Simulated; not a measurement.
# Band edges and screening of puckered layers

How do lattice constant, gap, band edges against the vacuum and out-of-plane screening change with the elements?

Set-up. Plane waves with PAW datasets (the program's set soft_2), PBE with D3(BJ) or D4 dispersion as listed, spin-polarised where a moment is listed. Cell and atoms are relaxed, then single points with 18 Å of vacuum and a dipole correction give the bands along the symmetry path and the vacuum levels; the slope of the dipole p over the fields up to 0.1 V/Å along the normal (atoms held, so electronic screening alone; stronger fields, where run, are left out of the fit) is quoted as p/(ε₀AE), the thickness of a perfect conductor with the same dipole.

What came out:

| layer | upper / lower face | dispersion | moment (μB a cell) | a, b (Å) | gap (eV) | ionisation energy (eV) | affinity (eV) | work function (eV) | vacuum step (eV) | outer atoms apart (Å) | equivalent conductor (Å) |
| --- | --- | --- | --- | --- | --- | --- | --- | --- | --- | --- | --- |
| puckered PbS | Pb / Pb | D3 | - | 4.21, 4.20 | 1.68 | 4.39 | 2.71 | - | 0.00 | 2.85 | 5.35 |
| puckered GeSe | Se / Se | D3 | - | 4.25, 3.96 | 1.11 | 4.48 | 3.37 | - | 0.00 | 2.59 | 5.09 |
| puckered GeS | Ge / Ge | D3 | - | 4.29, 3.68 | 1.58 | 4.87 | 3.30 | - | 0.00 | 2.56 | 4.87 |
| puckered SnS | Sn / Sn | D3 | - | 4.38, 4.06 | 1.65 | 4.73 | 3.08 | - | 0.00 | 2.95 | 5.42 |
| puckered PAs | As / As | D3 | - | 4.39, 3.52 | 0.57 | 4.43 | 3.85 | - | 0.00 | 2.47 | 4.88 |
| black phosphorene | P / P | D3 | - | 4.44, 3.30 | 0.73 | 4.92 | 4.19 | - | 0.00 | 2.12 | 4.59 |
| puckered SnSe | Sn / Sn | D3 | - | 4.51, 4.26 | 1.14 | 4.48 | 3.34 | - | 0.00 | 2.87 | 5.48 |
| black arsenene | As / As | D3 | - | 4.52, 3.70 | 0.39 | 4.20 | 3.81 | - | 0.00 | 2.40 | 5.03 |
| puckered SnTe | Te / Te | D3 | - | 4.67, 4.55 | 0.84 | 4.22 | 3.38 | - | 0.00 | 3.10 | 5.85 |

**Reading.** All of the 9 layers have a gap over 0.05 eV, from 0.39 eV (black arsenene) to 1.68 eV (puckered PbS). The equivalent conductor thickness less the distance between the outer atoms runs from +2.3 to +2.8 Å. Ionisation energies run from 4.20 eV (black arsenene) to 4.92 eV (black phosphorene).

Caveats: PBE gaps usually lie under quasiparticle gaps, and spin-orbit coupling and excitons are left out. The layers are built from prototypes, and no phonons were run to test their stability; OH-capped layers and open-shell layers run without spin are not listed. In the rows with elements from Sb on, spin-orbit coupling can change gaps by tenths of an eV. In puckered layers the gap follows the soft armchair axis, which the dispersion term shortens. The table is a selection: not every member that was run is listed.

Wall times in the study that this comes from, which may hold more runs than are used here (4 atoms, cutoff 420 eV), on shared hosts:

| run | level | formula | k-mesh | hardware | runs | wall time |
| --- | --- | --- | --- | --- | --- | --- |
| cell relaxation | PBE-D3(BJ) | PbS; SnTe | 8×8×1 | 2 threads of AMD EPYC 9R45 (Zen 5) | 2 | 59 to 71 s each |
| SCF, bands and DOS | PBE-D3(BJ) | PbS; SnTe | 10×10×1 | 2 threads of AMD EPYC 9R45 (Zen 5) | 2 | 11 to 16 s each |
| SCF and bands | PBE-D3(BJ) | PbS; SnTe | 10×10×1 | 2 threads of AMD EPYC 9R45 (Zen 5) | 4 | 11 to 17 s each |
| cell relaxation | PBE-D3(BJ) | GeSe | 8×8×1 | 2 threads of AMD EPYC 7R13 (Zen 3) | 1 | 1.9 min |
| SCF, bands and DOS | PBE-D3(BJ) | GeSe | 10×12×1 | 2 threads of AMD EPYC 7R13 (Zen 3) | 1 | 32 s |
| SCF and bands | PBE-D3(BJ) | GeSe | 10×12×1 | 2 threads of AMD EPYC 7R13 (Zen 3) | 2 | 33 to 34 s each |
| cell relaxation | PBE-D3(BJ) | GeS; AsP | 8×8×1 to 8×10×1 | 2 threads of Arm Neoverse V2 | 2 | 77 s to 2.9 min each |
| SCF, bands and DOS | PBE-D3(BJ) | GeS; AsP | 10×12×1 | 2 threads of Arm Neoverse V2 | 3 | 24 to 50 s each |
| SCF and bands | PBE-D3(BJ) | GeS; AsP | 10×12×1 | 2 threads of Arm Neoverse V2 | 6 | 25 to 29 s each |
| relaxation of atoms | PBE-D3(BJ) | GeS | 8×8×1 | 2 threads of Arm Neoverse V2 | 2 | 25 s each |
| SCF and bands | PBE, spin-orbit | GeS | 8×8×1 | 2 threads of Arm Neoverse V2 | 2 | 1.8 to 2.6 min each |
| cell relaxation | PBE-D3(BJ) | SnS; P; As | 8×8×1 to 8×10×1 | 2 threads of AMD EPYC 7R43 (Zen 3) | 3 | 2.6 to 4.8 min each |
| SCF, bands and DOS | PBE-D3(BJ) | SnS; P; As | 10×12×1 to 10×14×1 | 2 threads of AMD EPYC 7R43 (Zen 3) | 6 | 1.9 to 2.4 min each |
| SCF and bands | PBE-D3(BJ) | SnS; P; As | 10×12×1 to 10×14×1 | 2 threads of AMD EPYC 7R43 (Zen 3) | 11 | 24 s to 1.8 min each |
| SCF and bands | PBE, spin-orbit | SnS | 8×8×1 | 2 threads of AMD EPYC 7R43 (Zen 3) | 2 | 4.4 to 9 min each |
| relaxation of atoms | PBE-D3(BJ) | P | 8×10×1 | 2 threads of AMD EPYC 7R43 (Zen 3) | 2 | 26 to 31 s each |
| cell relaxation | PBE-D3(BJ) | SnSe | 8×8×1 | 4 threads of Arm Neoverse V2 | 1 | 80 s |
| SCF, bands and DOS | PBE-D3(BJ) | SnSe | 10×10×1 | 4 threads of Arm Neoverse V2 | 2 | 29 to 30 s each |
| SCF and bands | PBE-D3(BJ) | SnSe | 10×10×1 | 4 threads of Arm Neoverse V2 | 4 | 23 to 24 s each |
| relaxation of atoms | PBE-D3(BJ) | SnSe | 8×8×1 | 4 threads of Arm Neoverse V2 | 2 | 19 s each |
| SCF and bands | PBE, spin-orbit | SnSe | 8×8×1 | 4 threads of Arm Neoverse V2 | 2 | 99 s to 1.8 min each |
